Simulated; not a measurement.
# Phonon-limited resistivity of Mg-Sc stack of (100) layers, part 2 of 4

Question: is the lattice of Mg-Sc stack of (100) layers stable, and if so, what are its coupling constant and resistivity?

DFT PBEsol, scalar-relativistic, plane waves, PAW; PAW set soft_1.

So far. Step 4 (Tight relaxation): Little changed from the start: no atom moved by 0.005 Å and no cell edge by 0.1 %.

### 5. Phonons: q 2×2×1, k 6×6×1

Couplings are defined for a stable lattice alone, so phonons come first.

Contents of input.yaml:

```yaml
crystal:
  lattice:
    - [3.0907896457, 0.0, 0.0]
    - [0.0, 3.0907896457, 0.0]
    - [0.0, 0.0, 28.4434864415]
  atoms:
    - { symbol: Mg, position: [0.0, 0.0, 0.1961753049] }
    - { symbol: Sc, position: [0.5, 0.5, 0.2721828912] }
  periodic: [true, true, false]
kpoints:
  mp_grid: { grid: [6, 6, 1] }
hamiltonian:
  xc: pbesol
  pseudopotentials: { kind: paw, paw: { folder: soft_1 }, xc_functional: pbe }
scf:
  occupations: { method: methfessel_paxton, width: 0.2 }
output:
  eigenvalues: true
phonons:
  method: dfpt
  qmesh: [2, 2, 1]
  temperatures: { t_max: 1000, t_step: 50 }
  qpath:
    path: [[0.0, 0.0, 0.0], [0.0, 0.5, 0.0], [0.5, 0.5, 0.0], [0.0, 0.0, 0.0]]
    npoints: 10
```

Started as:

```
> dft run input.yaml --threads 4 --pin off --max-ram 12288MiB --backend cpu --events-out ev --progress --plain --runs-dir out
```

Numbers of over 12 decimals in the logs are rounded to 6 here.

The program printed:

```text
[...]
Crystal: 2 atoms, lattice volume = 271.720 Å³
Basis set: ecut = 420 eV, 5327 PW (Γ), exchange–correlation on 48×48×384 points (8 copies of the dense FFT grid, shifted against one another)
Bands: 15, of which v1, the nominal top of the filled ones, is band 11 counted from 1 (10 counted from 0)
Symmetry: 8 space group operations
k-points: 10 of 36
[...]
SCF iter   1: F=—  HF=-4023.177958 eV  |F-HF|=—  |Δ(HF+E_count)|=         —  Δρ=1.64e-2  dr2=5.53e0  ethr=3.10e-3  ⟨swp⟩=10.4  Hψ=1136  notcnv=0
[...]
SCF iter  15: F=-4022.020144 eV  HF=-4022.020144 eV  |F-HF|=4.12e-10  |Δ(HF+E_count)|=   2.03e-8  S|Δr|=    0.00e0  Δρ=3.34e-8  dr2=8.89e-12  ethr=1.00e-12  ⟨swp⟩=10.5  Hψ=947  notcnv=0
SCF 1 converged in 15 iterations: F = -4022.020144 eV  dr2 = 8.89e-12
[...]
phonons: the bands overlap, so this run is a metal and interpolates without the dipole-dipole term. If the crystal is really an insulator or semiconductor, its LO-TO splitting is missing
NSCF: frozen V_eff on 10 k-points
[...]
DFPT response loops at q = (0, 0, 0) (fractional): preconditioner auto → none (partly filled bands, converged f_vac=0.746); β = 0.50; Broyden in place of MSR1
[...]
SCF converged after 15 iterations
Stability not checked: this state was not tested for a lower state beside it, because cold or Methfessel-Paxton smearing, or corrected tetrahedra, fill the levels in a way that the test cannot read (fill_not_monotonic; see scf.lower_state_search)
Free energy (F): -4022.020144 eV
[...]
Internal energy: -4022.001853 eV  (E = F + TS)
E sigma→0 (E₀):  -4022.015571 eV
Entropy (-TS):   -0.018292 eV (-9.146 meV/atom)
Fermi energy:    -3.301233 eV
[...]
--- Band table (eV; the first three rows and the last of 10) ---
  k-point 0: bands = [... 7 lower, -31.3977, -8.6430, -6.0049, -3.4698, -3.3021, -2.7547, -0.8188, -0.8188]
  k-point 1: bands = [... 7 lower, -31.3899, -8.1939, -5.5445, -3.2663, -3.2066, -2.4916, -1.0760, -0.7550]
  k-point 2: bands = [... 7 lower, -31.3744, -6.9411, -4.4108, -3.5020, -2.9572, -1.9949, -0.9872, -0.9245]
  k-point 9: bands = [... 7 lower, -31.6300, -4.6887, -3.2816, -3.2816, -1.8250, -0.5476, -0.5476, 0.9157]
--- Phonons (Γ-DFPT): 4 representative perturbations + reference (Σ response iterations 17) ---
  ASR residual: 2.486e-5 → 0.000e0 eV/Å²; symmetrization residual: 4.166e-6 eV/Å²
  ASR residual per site (eV/Å²): 2.49e-5 1.90e-5
  Γ frequencies (cm⁻¹): 0.00 0.00 0.00 171.57 171.57 206.73
--- Phonons (arbitrary-q DFPT): 3 irreducible q on the 2×2×1 mesh ---
  q = [0.0000, 0.0000, 0.0000] (star 1, of the zone-centre solve; hermiticity 3.36e-6, symmetrization 3.48e-12): -0.00 0.00 0.00 171.57 171.57 206.73
  q = [0.0000, -0.5000, 0.0000] (star 2, 6 solved perturbations on 16 of 36 k-point pairs; hermiticity 2.38e-6, symmetrization 1.42e-9): 58.21 68.35 115.69 119.21 201.68 250.61
  q = [-0.5000, -0.5000, 0.0000] (star 1, 4 solved perturbations in 52 linear systems a pass and spin channel, the states on 16 of 36 k-point pairs; hermiticity 8.18e-7, symmetrization 7.74e-9): 99.50 188.73 217.39 217.39 239.25 239.25
  sum rule: each row above includes the acoustic sum rule's correction from the zone centre's row sums; it moved no ω² by more than (0.53 cm⁻¹)²
  mesh force constants: q→R imaginary residual 1.18e-17; ASR residual 2.486e-5 → 0.000e0 eV/Å²; symmetrization residual 8.882e-16 eV/Å²
  interpolated dispersion: 31 rows × 6 modes
  density of states and harmonic sums: on the 20×20×1 q-mesh, interpolated from the force constants of a 2×2×1 supercell (no non-analytic term)
  largest difference from the sums on the solved wave vectors: F 1.63e-1 eV, S 2.27e-4 and C_V 6.40e-5 eV/K
  zero-point energy: 0.055388 eV/cell   skipped modes (ω ≤ 0): 3   left out of the sums: 1.25e-3 of the cell's modes: C_V's classical limit lies that fraction below 3 k_B per atom; for a crystal, a wire or a layer, F and S can be off by more, and a phonons.interpolated_qmesh denser along its periods is the remedy for the sampling
```

Elapsed: 34 s, on 4 threads of Arm Neoverse V1, shared host; peak memory 0.85 GiB; 2.1 min of CPU time.

This step gave:

```
zero point energy                                                              : 0.05539 eV/cell
share of imaginary modes in the plain interpolation between solved wavevectors : 0
highest frequency, solved or plainly interpolated                              : 250.6 cm⁻¹
```

Solved on the 2×2×1 mesh alone; all other wavevectors are interpolated. Phonon branches along the path, in cm⁻¹:

| point | branch 1 | branch 2 | branch 3 | branch 4 | branch 5 | branch 6 |
| --- | --- | --- | --- | --- | --- | --- |
| Γ | 0 | 0 | 0 | 172 | 172 | 207 |
| halfway | 24 | 44 | 100 | 150 | 202 | 211 |
| X | 58 | 68 | 116 | 119 | 202 | 251 |
| halfway | 85 | 160 | 164 | 187 | 206 | 245 |
| M | 100 | 189 | 217 | 217 | 239 | 239 |
| halfway | 66 | 127 | 130 | 199 | 201 | 202 |
| Γ | 0 | 0 | 0 | 172 | 172 | 207 |

The phonon branches as a text plot (rows in cm⁻¹):

```
    245 |            *****************
    235 |           *                 **********
    224 |         **                **          **
    214 |       **                **************  **
    204 |***************************  *      ********************
    193 |                           ** ****            **
    183 |  ****                  ******    *******       **
    172 |****                  ** **            **         ******
    162 |    ***                 *                **
    151 |       **            ***                 **
    141 |         **          ***
    131 |           *       **                      ***
    120 |            *******
    110 |         ***         *
     99 |       **                    **********       **
     89 |      *            **   *****          **
     78 |                     ***                 **     **
     68 |    **      *********                      ***
     57 |           *  ***                             **
     47 |  **   **** **                                    ***
     37 |      *  ***                                    **
     26 | *  ** **                                         *****
     16 |  **  *
      5 |******                                               ***
         Γ               X               M                      Γ
```

Lowest modes at the softest wavevector of the mesh. Modes at q = (0.000, 0.500, 0.000), with each element's share of the kinetic energy:

| mode | frequency (cm⁻¹) | Mg % | Sc % |
| --- | --- | --- | --- |
| 1 | 58.2 | 0 | 100 |
| 2 | 68.3 | 2 | 98 |
| 3 | 115.7 | 100 | 0 |
| 4 | 119.2 | 21 | 79 |
| 5 | 201.7 | 79 | 21 |
| 6 | 250.6 | 98 | 2 |

Displacements in mode 1 (58.2 cm⁻¹), the largest set to 1, in the home cell:
```
Mg1 0.00 0.00 0.00
Sc2 1.00 0.00 0.00
```

Displacements in mode 3 (115.7 cm⁻¹), the largest set to 1, in the home cell:
```
Mg1 1.00 0.00 0.00
Sc2 0.00 0.00 0.00
```

Among the solved wavevectors the lowest mode, translations apart, is 58.2 cm⁻¹, so these are real on this k mesh.

(Continued in part 3 of 4.)

[Logs are printed without paths, hosts, clocks, repeated set-up lines and the standing remarks that a program may print on its own settings, such as how far it seeks lower states.]

[Hosts, paths, dates, database ids (printed as entryN), source tags and the programs' standing remarks are cut or masked in the printed files.]
